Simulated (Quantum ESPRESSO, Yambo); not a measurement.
Related calculations, starting from AlN (honeycomb monolayer).

The cell holds 2 atoms: 1 Al and 1 N. Cell: a = 3.127 Å, b = 3.127 Å, c = 14.000 Å, α = 90.0°, β = 90.0°, γ = 120.0°. Vacuum lies along c.

```xyz
2
Lattice="3.1274 0.0000 0.0000 -1.5637 2.7084 0.0000 0.0000 0.0000 14.0000" Properties=species:S:1:pos:R:3
Al    0.0000    1.8056    7.0000
N     1.5637    0.9028    7.0000
```

The structure was relaxed with PBE. The runs that relaxed it are not among those shown.

Binding of the lowest exciton below the direct gap on several meshes. Program: Yambo 5.3.0.

| run | 100 / in-plane k points | binding (eV) |
| --- | --- | --- |
| 27×27×1 | 0.1372 | 1.704 |
| 18×18×1 | 0.3086 | 1.687 |
| 15×15×1 | 0.4444 | 1.675 |
| 12×12×1 | 0.6944 | 1.672 |
| 9×9×1 | 1.235 | 1.715 |
| 6×6×1 | 2.778 | 1.897 |

Q: Fit the values against 100 / in-plane k points by a straight line and predict the withheld run, 21×21×1 (100 / in-plane k points = 0.2268). How good is the prediction?

Least squares: the means are x = 0.9328 and y = 1.725 eV; Σ(x − x̄)(y − ȳ) = 0.3913 and Σ(x − x̄)² = 4.813, so the slope is 0.0813.

binding: 1.649 +0.0813 x eV, with an r.m.s. residual of 0.029 eV. It predicts 1.668 eV; the run gave 1.684 eV, a miss of +0.016 eV, 7 % of the range of the series. The prediction is good.

With all rows in place the slope between neighbours lies between -0.2305 and +0.1182, so the series is no line and its intercept is not to be trusted.

Limits: not at the basis limit.

Wall times in the study that this comes from, which may hold more runs than are used here (PBE, AlN, 2 atoms, cutoff 72 Ry), on shared hosts:

| program | run | k-mesh | bands | hardware | wall time |
| --- | --- | --- | --- | --- | --- |
| Quantum ESPRESSO's pw.x | SCF | 12×12×1 | – | 8 MPI ranks of Intel Xeon 6975P-C (Granite Rapids) | 7.1 s |
| Quantum ESPRESSO's pw.x | states at fixed density | 9×9×1 | 18 | 8 MPI ranks of Intel Xeon 6975P-C (Granite Rapids) | 2.4 s |
| Quantum ESPRESSO's pw.x | states at fixed density | 12×12×1 | 18 | 8 MPI ranks of Intel Xeon 6975P-C (Granite Rapids) | 3 s |
| Quantum ESPRESSO's pw.x | states at fixed density | 15×15×1 | 18 | 8 MPI ranks of Intel Xeon 6975P-C (Granite Rapids) | 3.9 s |
| Quantum ESPRESSO's pw.x | states at fixed density | 18×18×1 | 18 | 8 MPI ranks of Intel Xeon 6975P-C (Granite Rapids) | 8.7 s |
| Quantum ESPRESSO's pw.x | states at fixed density | 21×21×1 | 18 | 8 MPI ranks of Intel Xeon 6975P-C (Granite Rapids) | 11 s |
| Quantum ESPRESSO's pw.x | states at fixed density | 27×27×1 | 18 | 8 MPI ranks of Intel Xeon 6975P-C (Granite Rapids) | 20 s |

Each time is that of one step. Some steps read the files of earlier runs, which need not all be listed here.

[Paths, hosts, dates, memory and timing lines, banners, echoed tables and standing remarks are left out of the program output.]

[Logs are printed without paths, hosts, clocks, repeated set-up lines and the standing remarks that a program may print on its own settings, such as how far it seeks lower states.]

[Runs of the session that timed out or met a known fault of the program may be left out.]

[Hosts, paths, dates, database ids (printed as entryN), source tags and the programs' standing remarks are cut or masked in the printed files.]

[This study's Quantum ESPRESSO runs used version 7.5.]
